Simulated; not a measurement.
# Scatterers in a linear Sb chain

Wanted: T(E), conductance and thermopower of the chain with each of a few defects.

Calculated with an electronic-structure code; DFT PBE, plane waves, PAW; relaxation of a chain's period, in the first sound run; inputs show where later runs differ.

## Step 1: Starting point

The cell holds 1 atom: 1 Sb. Its edges and angles: a = 7.500 Å, b = 7.500 Å, c = 2.585 Å, α = 90.0°, β = 90.0°, γ = 90.0°. Vacuum lies along a and b. The structure's axis is c.

Coordinates:

```cif
data_structure
_symmetry_space_group_name_H-M 'P 1'
_symmetry_Int_Tables_number 1
_cell_length_a 7.5000
_cell_length_b 7.5000
_cell_length_c 2.5854
_cell_angle_alpha 90.000
_cell_angle_beta 90.000
_cell_angle_gamma 90.000
_cell_volume 145.43
loop_
_atom_site_label
_atom_site_type_symbol
_atom_site_fract_x
_atom_site_fract_y
_atom_site_fract_z
_atom_site_occupancy
Sb1 Sb 0.50000 0.50000 0.00000 1
```

## Step 2: The relaxed wire

Band widths follow the bond lengths, so the chain is relaxed first. The atoms and the third cell vector are free; the box across stays fixed as vacuum. Moments are seeded so that a magnetic state can form if it lies lower. A Fermi-Dirac smearing is set since the result may be a metal. The pressure printed is a third of the stress's trace over the whole box, vacuum included; only the stress along the axis is relaxed.

File input.yaml:

```yaml
crystal:
  lattice:
    - [7.5, 0.0, 0.0]
    - [0.0, 7.5, 0.0]
    - [0.0, 0.0, 2.5854]
  atoms:
    - { symbol: Sb, position: [0.5, 0.5, 0.0], spin: 0.3 }
magnetization:
  spin_polarized: true
kpoints:
  mp_grid: { grid: [1, 1, 31] }
scf:
  occupations: { method: fermi_dirac, width: 0.05 }
hamiltonian:
  xc: pbe
relax:
  cell: { fix: [a, b, alpha, beta, gamma] }
  max_steps: 60
```

Started as:

```bash
$ dft run input.yaml --threads 4 --pin off --max-ram 8192MiB --backend cpu --events-out ev --progress --plain --runs-dir out
```

Numbers of over 12 decimals in the logs are rounded to 6 here.

The log of the run:

```text
Engine: dft, aarch64-unknown-linux-gnu
Pseudopotentials: kind: paw
Pseudopotential: Sb, paw, valence charge 15, recommended cutoff 420 eV (normal), Sb.paw
Functional definition: PBE
  parameter kappa = 0.804
  parameter beta = 0.066725
  exchange = pbe_x(kappa = kappa, mu = beta*pi^2/3)
  correlation = pbe_c(beta = beta)
Crystal: 1 atoms, lattice volume = 145.429 Å³
Basis set: ecut = 420 eV, 2857 PW (Γ), exchange–correlation on 108×108×36 points (8 copies of the dense FFT grid, shifted against one another)
Bands: 12, of which v1, the nominal top of the filled ones, is band 8 counted from 1 (7 counted from 0)
Symmetry: 16 space group operations
Space group: P4/mmm (ITA 123), of the structure as read, at distance tolerance 5.3e-5 Å
Magnetic group: BNS 123.339 (UNI 999), of the structure as read, at distance tolerance 5.3e-5 Å
k-points: 16 of 31
Non-local potential: Sb, projectors of the file, l = 0: 2, l = 1: 2, l = 2: 2, l = 3: 2
PAW form: soft (Blöchl's): semilocal exchange-correlation on the pseudo side does not see the compensation charge
PAW one-centre angular grid: Sb, 590 points (default); XC on 64 Gauss nodes
Initial density: superposition of atomic densities (neutral atoms: chi_scale 0, normalization atom)
Starting moments: Σ|m| = 0.3 μB on 1 of 1 site
Initial wavefunctions: pseudopotential atomic-orbital guess
Functional: x = pbe(κ = 0.804, μ = 0.219515), c = pbe(β = 0.066725)
iter 1 solved again at ethr=5.70e-4 eV; its pass at ethr=3.10e-3 eV (dr2=8.55e-2 eV) is discarded
SCF iter   1: F=—  HF=-6483.257765 eV  |F-HF|=—  |Δ(HF+E_count)|=         —  Δρ=7.73e-3 (↑7.73e-3 ↓7.70e-3)  dr2=8.87e-2  dr2_m=6.76e-2  M=0.050 μB ∫|m|=0.050 μB  β_m=0.30  ethr=5.70e-4  ⟨swp⟩=1.0  Hψ=3451  notcnv=0
preconditioner: auto → LDOS  [metal: Δε(μ)=0.086 eV  Ē_g=9.674 eV  σ=0.050 eV  W_gap=0.38  n_scr=12 (ndim 8)  ℏωp=6.9 eV  f_vac=0.630  D(μ)=1.06/eV (n_scr^D=4)]
spin=Collinear: LDOS preconditioning applied to the charge; magnetization (m = ρ↑ − ρ↓) channel mixes plain (no charge-response kernel on spin).
SCF iter   2: F=—  HF=-6483.244078 eV  |F-HF|=—  |Δ(HF+E_count)|=   1.37e-2  Δρ=5.54e-3 (↑5.31e-3 ↓5.54e-3)  dr2=4.33e-2  dr2_m=3.39e-2  M=0.041 μB ∫|m|=0.041 μB  β_m=0.30  ethr=5.70e-4  ⟨swp⟩=2.0  Hψ=482  notcnv=0
SCF iter   3: F=—  HF=-6483.231950 eV  |F-HF|=—  |Δ(HF+E_count)|=   1.21e-2  Δρ=3.85e-3 (↑3.40e-3 ↓3.85e-3)  dr2=2.22e-3  dr2_m=1.70e-2  M=0.034 μB ∫|m|=0.034 μB  β_m=0.30  ethr=2.89e-4  ⟨swp⟩=2.7  Hψ=645  notcnv=0
SCF iter   4: F=—  HF=-6483.234242 eV  |F-HF|=—  |Δ(HF+E_count)|=   2.29e-3  Δρ=2.56e-3 (↑2.52e-3 ↓2.56e-3)  dr2=6.69e-4  dr2_m=8.51e-3  M=0.029 μB ∫|m|=0.029 μB  β_m=0.30  ethr=1.48e-5  ⟨swp⟩=2.5  Hψ=686  notcnv=0
SCF iter   5: F=—  HF=-6483.235028 eV  |F-HF|=—  |Δ(HF+E_count)|=   7.86e-4  Δρ=1.85e-3 (↑1.85e-3 ↓1.74e-3)  dr2=3.38e-5  dr2_m=4.28e-3  M=0.025 μB ∫|m|=0.025 μB  β_m=0.30  ethr=4.46e-6  ⟨swp⟩=2.0  Hψ=586  notcnv=0
SCF iter   6: F=—  HF=-6483.235416 eV  |F-HF|=—  |Δ(HF+E_count)|=   3.88e-4  Δρ=1.28e-3 (↑1.27e-3 ↓1.28e-3)  dr2=6.51e-6  dr2_m=2.15e-3  M=0.021 μB ∫|m|=0.021 μB  β_m=0.30  ethr=2.25e-7  ⟨swp⟩=2.0  Hψ=626  notcnv=0
SCF iter   7: F=—  HF=-6483.235618 eV  |F-HF|=—  |Δ(HF+E_count)|=   2.02e-4  Δρ=9.11e-4 (↑8.97e-4 ↓9.11e-4)  dr2=1.99e-6  dr2_m=1.09e-3  M=0.018 μB ∫|m|=0.018 μB  β_m=0.30  ethr=4.34e-8  ⟨swp⟩=2.1  Hψ=456  notcnv=0
Mixer restart at iter 7: flushing history
spin-set hold released at iteration 7 (site moments contracting): the magnetisation degrees of freedom join the quasi-Newton model from the next iteration; the mixer history was flushed
SCF iter   8: F=—  HF=-6483.235728 eV  |F-HF|=—  |Δ(HF+E_count)|=   1.10e-4  Δρ=6.48e-4 (↑6.41e-4 ↓6.48e-4)  dr2=9.95e-7  dr2_m=5.53e-4  M=0.015 μB ∫|m|=0.015 μB  β_m=0.65  ethr=1.33e-8  ⟨swp⟩=2.3  Hψ=545  notcnv=0
SCF iter   9: F=—  HF=-6483.235883 eV  |F-HF|=—  |Δ(HF+E_count)|=   1.54e-4  Δρ=4.62e-5 (↑4.40e-5 ↓4.62e-5)  dr2=4.27e-8  dr2_m=2.70e-6  M=0.006 μB ∫|m|=0.006 μB  β_m=0.82  ethr=6.63e-9  ⟨swp⟩=3.1  Hψ=705  notcnv=0
SCF iter  10: F=—  HF=-6483.235909 eV  |F-HF|=—  |Δ(HF+E_count)|=   2.65e-5  Δρ=2.66e-5 (↑2.55e-5 ↓2.66e-5)  dr2=6.55e-9  dr2_m=9.02e-7  M=0.003 μB ∫|m|=0.003 μB  β_m=0.91  ethr=2.85e-10  ⟨swp⟩=5.1  Hψ=1328  notcnv=0
SCF iter  11: F=—  HF=-6483.235914 eV  |F-HF|=—  |Δ(HF+E_count)|=   4.94e-6  Δρ=1.94e-6 (↑1.85e-6 ↓1.94e-6)  dr2=4.53e-9  dr2_m=3.03e-9  M=0.000 μB ∫|m|=0.000 μB  β_m=0.89  ethr=4.37e-11  ⟨swp⟩=5.4  Hψ=1342  notcnv=0
SCF iter  12: F=—  HF=-6483.235914 eV  |F-HF|=—  |Δ(HF+E_count)|=   1.64e-8  Δρ=5.72e-7 (↑5.72e-7 ↓4.98e-7)  dr2=8.56e-10  dr2_m=1.52e-10  M=0.000 μB ∫|m|=0.000 μB  β_m=0.83  ethr=3.02e-11  ⟨swp⟩=4.0  Hψ=1072  notcnv=0
SCF iter  13: F=-6483.235914 eV  HF=-6483.235914 eV  |F-HF|=1.00e-11  |Δ(HF+E_count)|=  2.99e-10  Δρ=1.29e-7 (↑1.29e-7 ↓8.67e-8)  dr2=4.06e-11  dr2_m=9.25e-12  M=0.000 μB ∫|m|=0.000 μB  ethr=5.70e-12  ⟨swp⟩=3.0  Hψ=940  notcnv=0
WARN: the starting moments were not kept: the SCF closed with an absolute magnetisation of 8.9e-6 μB, where they sum to 0.3 μB in size (1 site). That is at most 0.1 of that sum. Measured as dr2_m measures the in/out step, that magnetisation stands 6.7e-12 eV from none, at or under the dr2_threshold of 1.0e-7 eV: it is no larger than a step whose dr2_m would equal this threshold. The system may hold no moment; this SC [...]
SCF 1 converged in 13 iterations: F = -6483.235914 eV  dr2 = 4.06e-11
  greatest PAW one-centre occupation: 0.996 electrons in one spin orbital (limit 2), on the Sb atom at site 0 (counted from 0), in its partial waves of l = 2
relax step   1: F+E_penalty+E_count = -6483.23591409 eV  Δ(F+E_penalty+E_count) = +0.000e0 eV  max|allowed force component| = 0.000e0 eV/Å  Δτ_max = 0.0000 Å  P = +1.398 GPa  Ω = 145.429 Å³  fix = [a, b, alpha, beta, gamma]  reactions: a +0.216, b +0.216 GPa  (13 SCF iters, dr2 threshold 1.00e-7 eV, accepted)
Crystal: 1 atoms, lattice volume = 152.518 Å³
Basis set: ecut = 420 eV, 3033 PW (Γ), exchange–correlation on 108×108×36 points (8 copies of the dense FFT grid, shifted against one another)
Initial density: handed on by an earlier stage of this run
Starting moments: Σ|m| = 0.3 μB on 1 of 1 site; this step starts from the density that it was given
Initial wavefunctions: those handed on with the density
iter 1 solved again at ethr=1.34e-5 eV; its pass at ethr=3.10e-3 eV (dr2=2.01e-3 eV) is discarded
[...]
iter 5 did not close the SCF: its close was put off for a magnetic moment that had not settled (scf_convergence_deferred on its scf_iter line)
SCF iter   5: F=-6483.310850 eV  HF=-6483.310850 eV  |F-HF|=1.52e-9  |Δ(HF+E_count)|=   3.86e-8  Δρ=8.27e-7 (↑8.27e-7 ↓5.17e-7)  dr2=1.92e-9  dr2_m=3.50e-10  M=-0.000 μB ∫|m|=0.000 μB  β_m=0.85  ethr=1.24e-10  ⟨swp⟩=2.0  Hψ=1195  notcnv=0
iter 6 did not close the SCF: its close was put off for a magnetic moment that had not settled (scf_convergence_deferred on its scf_iter line)
SCF iter   6: F=-6483.310850 eV  HF=-6483.310850 eV  |F-HF|=8.00e-11  |Δ(HF+E_count)|=   2.49e-9  Δρ=2.22e-7 (↑2.22e-7 ↓1.88e-7)  dr2=7.76e-11  dr2_m=3.83e-11  M=-0.000 μB ∫|m|=0.000 μB  β_m=0.92  ethr=1.28e-11  ⟨swp⟩=1.6  Hψ=1079  notcnv=0
SCF iter   7: F=-6483.310850 eV  HF=-6483.310850 eV  |F-HF|=1.91e-11  |Δ(HF+E_count)|=  1.52e-10  Δρ=7.66e-8 (↑7.66e-8 ↓6.86e-8)  dr2=2.34e-12  dr2_m=6.91e-12  M=-0.000 μB ∫|m|=0.000 μB  ethr=1.00e-12  ⟨swp⟩=1.1  Hψ=1040  notcnv=0
the starting moments were not kept: the SCF closed with an absolute magnetisation of 1.0e-5 μB, where they sum to 0.3 μB in size (1 site). That is at most 0.1 of that sum. Measured as dr2_m measures the in/out step, that magnetisation stands 9.3e-12 eV from none, at or under the dr2_threshold of 1.0e-7 eV: it is no larger than a step whose dr2_m would equal this threshold.
SCF 3 converged in 7 iterations: F = -6483.310850 eV  dr2 = 2.34e-12
relax step   3: F+E_penalty+E_count = -6483.31084971 eV  Δ(F+E_penalty+E_count) = -1.204e-3 eV  max|allowed force component| = 0.000e0 eV/Å  Δτ_max = 0.0000 Å  P = +0.198 GPa  Ω = 153.273 Å³  energy of the carried Pulay correction = -3.650e-4 eV  fix = [a, b, alpha, beta, gamma]  reactions: a +0.217, b +0.217 GPa  (7 SCF iters, dr2 threshold 1.00e-7 eV, accepted)
[...]
relax step   4: F+E_penalty+E_count = -6483.31108776 eV  Δ(F+E_penalty+E_count) = -2.380e-4 eV  max|allowed force component| = 0.000e0 eV/Å  Δτ_max = 0.0000 Å  P = +0.136 GPa  Ω = 153.895 Å³  energy of the carried Pulay correction = -3.932e-4 eV  fix = [a, b, alpha, beta, gamma]  reactions: a +0.216, b +0.216 GPa  (7 SCF iters, dr2 threshold 6.37e-8 eV, accepted)
Basis set: ecut = 420 eV, 3057 PW (Γ), exchange–correlation on 108×108×40 points (8 copies of the dense FFT grid, shifted against one another)
Initial wavefunctions: pseudopotential atomic-orbital guess (no wavefunctions were taken with the density)
iter 1 solved again at ethr=1.06e-6 eV; its pass at ethr=3.10e-3 eV (dr2=1.59e-4 eV) is discarded
SCF iter   1: F=—  HF=-6483.311342 eV  |F-HF|=—  |Δ(HF+E_count)|=         —  Δρ=1.17e-5 (↑1.17e-5 ↓1.17e-5)  dr2=1.42e-7  dr2_m=5.52e-13  M=-0.000 μB ∫|m|=0.000 μB  β_m=0.30  ethr=1.06e-6  ⟨swp⟩=2.9  Hψ=3726  notcnv=0
eigensolver tolerance schedule: the retry pair's looser diagonalisation over-reported the residual by 1122.83 of it (diagonalisation noise at 0.63 of the residual, at the tolerance the schedule requests for it); recorded, not acted on — ethr = c·dr2/N_el stays at c = 1.0e-1
preconditioner: auto → none  [insulator: Δε(μ)=0.137 eV  Ē_g=9.050 eV  σ=0.050 eV  W_gap=0.59  n_scr=12 (ndim 8)  ℏωp=6.7 eV  f_vac=0.643  D(μ)=1.30/eV (n_scr^D=8)  ε∞_Penn≈1.5]
SCF iter   2: F=—  HF=-6483.311342 eV  |F-HF|=—  |Δ(HF+E_count)|=   9.29e-7  Δρ=7.85e-6 (↑7.85e-6 ↓7.85e-6)  dr2=5.65e-8  dr2_m=3.91e-13  M=-0.000 μB ∫|m|=0.000 μB  β_m=0.53  ethr=9.45e-10  ⟨swp⟩=2.3  Hψ=645  notcnv=0
SCF iter   3: F=—  HF=-6483.311342 eV  |F-HF|=—  |Δ(HF+E_count)|=   5.84e-7  Δρ=1.64e-6 (↑1.64e-6 ↓1.64e-6)  dr2=3.72e-9  dr2_m=1.09e-13  M=-0.000 μB ∫|m|=0.000 μB  β_m=0.54  ethr=3.77e-10  ⟨swp⟩=2.4  Hψ=631  notcnv=0
SCF iter   4: F=—  HF=-6483.311342 eV  |F-HF|=—  |Δ(HF+E_count)|=   1.06e-8  Δρ=3.76e-7 (↑3.76e-7 ↓3.75e-7)  dr2=2.82e-10  dr2_m=4.26e-14  M=-0.000 μB ∫|m|=0.000 μB  β_m=0.61  ethr=2.48e-11  ⟨swp⟩=2.1  Hψ=480  notcnv=0
SCF iter   5: F=—  HF=-6483.311342 eV  |F-HF|=—  |Δ(HF+E_count)|=   3.82e-7  Δρ=6.56e-8 (↑6.56e-8 ↓6.41e-8)  dr2=1.99e-11  dr2_m=1.57e-14  M=-0.000 μB ∫|m|=0.000 μB  β_m=0.68  ethr=1.88e-12  ⟨swp⟩=2.5  Hψ=512  notcnv=0
SCF iter   6: F=-6483.311342 eV  HF=-6483.311342 eV  |F-HF|=9.09e-13  |Δ(HF+E_count)|=  1.46e-11  Δρ=9.77e-9 (↑9.77e-9 ↓9.55e-9)  dr2=2.96e-13  dr2_m=4.63e-15  M=-0.000 μB ∫|m|=0.000 μB  ethr=1.00e-12  ⟨swp⟩=5.8  Hψ=1383  notcnv=0
the starting moments were not kept: the SCF closed with an absolute magnetisation of 2.0e-7 μB, where they sum to 0.3 μB in size (1 site). That is at most 0.1 of that sum. Measured as dr2_m measures the in/out step, that magnetisation stands 3.6e-15 eV from none, at or under the dr2_threshold of 1.0e-11 eV: it is no larger than a step whose dr2_m would equal this threshold.
SCF 5 converged in 6 iterations: F = -6483.311342 eV  dr2 = 2.96e-13
relax step   5: F+E_penalty+E_count = -6483.31134175 eV  Δ(F+E_penalty+E_count) = -2.540e-4 eV  max|allowed force component| = 0.000e0 eV/Å  Δτ_max = 0.0000 Å  P = +0.133 GPa  Ω = 153.895 Å³  fix = [a, b, alpha, beta, gamma]  reactions: a +0.215, b +0.215 GPa  stress off target by 3.01e-2 GPa on what of the cell is left free  SCF on the basis re-selected at this cell (its energy is not comparable with the rows above)  (6 SCF iters)
basis re-selected at this cell: Δ(F+E_penalty+E_count) = -2.540e-4 eV, ΔP = -0.003 GPa vs the last step (what re-selecting the basis moved, of the pressure what is left beyond the Pulay correction that the steps carried, after the strain that the cell walked since its last selection, with what the two solves' SCF thresholds leave and, on support functions, any second-order correction that the steps lacked; it is no measure of the basis error at this ecutwfc). The dense FFT grid was sized anew with the basis: this SCF ran on 54×54×20 points, the steps before it on 54×54×18, so part of this shift can come from that change (see relax.cell in the input reference). [rest of the remark cut]
SCF converged after 6 iterations
Magnetization: -0.0000 μB (7.5000 up, 7.5000 down)
Absolute magnetization: 0.0000 μB (∫|ρ↑−ρ↓|, with the PAW one-centre terms)
Spin contamination: 0.0000 ħ² per cell (⟨S²⟩ above its minimum at these occupations)
Per-site moments (μB) at R_I (Å): [(-8.080942006586287e-8, 1.128567)]
Free energy (F): -6483.311342 eV
Harris-Foulkes:  -6483.311342 eV  (|F-HF|=9.09e-13)
Internal energy: -6483.301071 eV  (E = F + TS)
E sigma→0 (E₀):  -6483.306206 eV
Entropy (-TS):   -0.010271 eV (-10.271 meV/atom)
Fermi energy:    -1.981673 eV
--- Per-component energies (eV) ---
  E_band       = -337.849709
  E_kinetic    = 205.616519
  E_local      = -3370.187168  (includes V_loc(G=0)·N_el)
  E_nonlocal   = 361.810820
  E_hartree    = 1526.312616
  E_xc         = -136.962619
  E_vxc        = -94.122459  (∫ρ·V_xc dr)
  E_paw        = -4574.854669  (= ΣΔE_a)
  E_vpaw       = -493.592624  (= ΣTr[D̂ρ^β])
  E_aug_tail   = -0.000002  (compensation charges beyond the density's cutoff)
  E_ewald      = -495.036568
  E_smearing   = -0.010271  (= −TS)
  E_closure    = -0.000000  (closes the sum)
  Σ components = -6483.311342   (vs F -6483.311342, Δ=0.00e0)
--- Forces (eV/Å), atoms counted from 1 ---
  atom   1  Sb     0.00000000     0.00000000     0.00000000
  max |Σ_I F_I| component: 1.14e-28 eV/Å
--- Stress (GPa, compression-positive) ---
        0.214795       0.000000       0.000000
        0.000000       0.214795       0.000000
        0.000000       0.000000      -0.030081
  P = ⅓ Tr σ = 0.1332 GPa (1.332 kbar)
--- Relaxed structure (4 steps of the walk, 4 accepted, 1 SCFs on fresh bases) ---
  F+E_penalty+E_count = -6483.31134175 eV   max|allowed force component| = 0.000e0 eV/Å   (the final SCF, on the basis selected at the relaxed cell)
  cell:  # Å, volume = 153.8955 Å³
    - [7.5, 0.0, 0.0]
    - [0.0, 7.5, 0.0]
    - [0.0, 0.0, 2.735919]
  atoms:
    - { symbol: Sb, position: [0.5, 0.5, 0.0] }
```

Elapsed: 6.4 s, on 4 threads of Arm Neoverse V1, shared host; peak memory 0.41 GiB; 23 s of CPU time.

The steps of the relaxation:

| step | energy less that of the first step (eV) | largest force component (eV/Å) | pressure (GPa) | volume (Å³) |
| --- | --- | --- | --- | --- |
| 1 | 0.0000 | 0.0000 | 1.40 | 145.43 |
| 2 | -0.0737 | 0.0000 | 0.27 | 152.52 |
| 3 | -0.0749 | 0.0000 | 0.20 | 153.27 |
| 4 | -0.0752 | 0.0000 | 0.14 | 153.90 |
| 5* | -0.0754 | 0.0000 | 0.13 | 153.90 |

Relaxation steps marked * repeat the geometry before them on a plane-wave basis chosen anew for their cell, so energy and pressure can jump there.

| cell as run | before | after | change |
| --- | --- | --- | --- |
| c (Å) | 2.585 | 2.736 | +5.8 % |

The relaxed structure:

```cif
data_structure
_symmetry_space_group_name_H-M 'P 1'
_symmetry_Int_Tables_number 1
_cell_length_a 7.5000
_cell_length_b 7.5000
_cell_length_c 2.7359
_cell_angle_alpha 90.000
_cell_angle_beta 90.000
_cell_angle_gamma 90.000
_cell_volume 153.90
loop_
_atom_site_label
_atom_site_type_symbol
_atom_site_fract_x
_atom_site_fract_y
_atom_site_fract_z
_atom_site_occupancy
Sb1 Sb 0.50000 0.50000 0.00000 1
```

This step gave:

```yaml
energy_at_zero_smearing: -6483.3062 eV
cell_length_along_the_wire: 2.736 Å
```

The cell's length comes to 2.736 Å with no moment.

(Part 1 of 6 ends here.)

[Logs are printed without paths, hosts, clocks, repeated set-up lines and the standing remarks that a program may print on its own settings, such as how far it seeks lower states.]

[Hosts, paths, dates, database ids (printed as entryN), source tags and the programs' standing remarks are cut or masked in the printed files.]
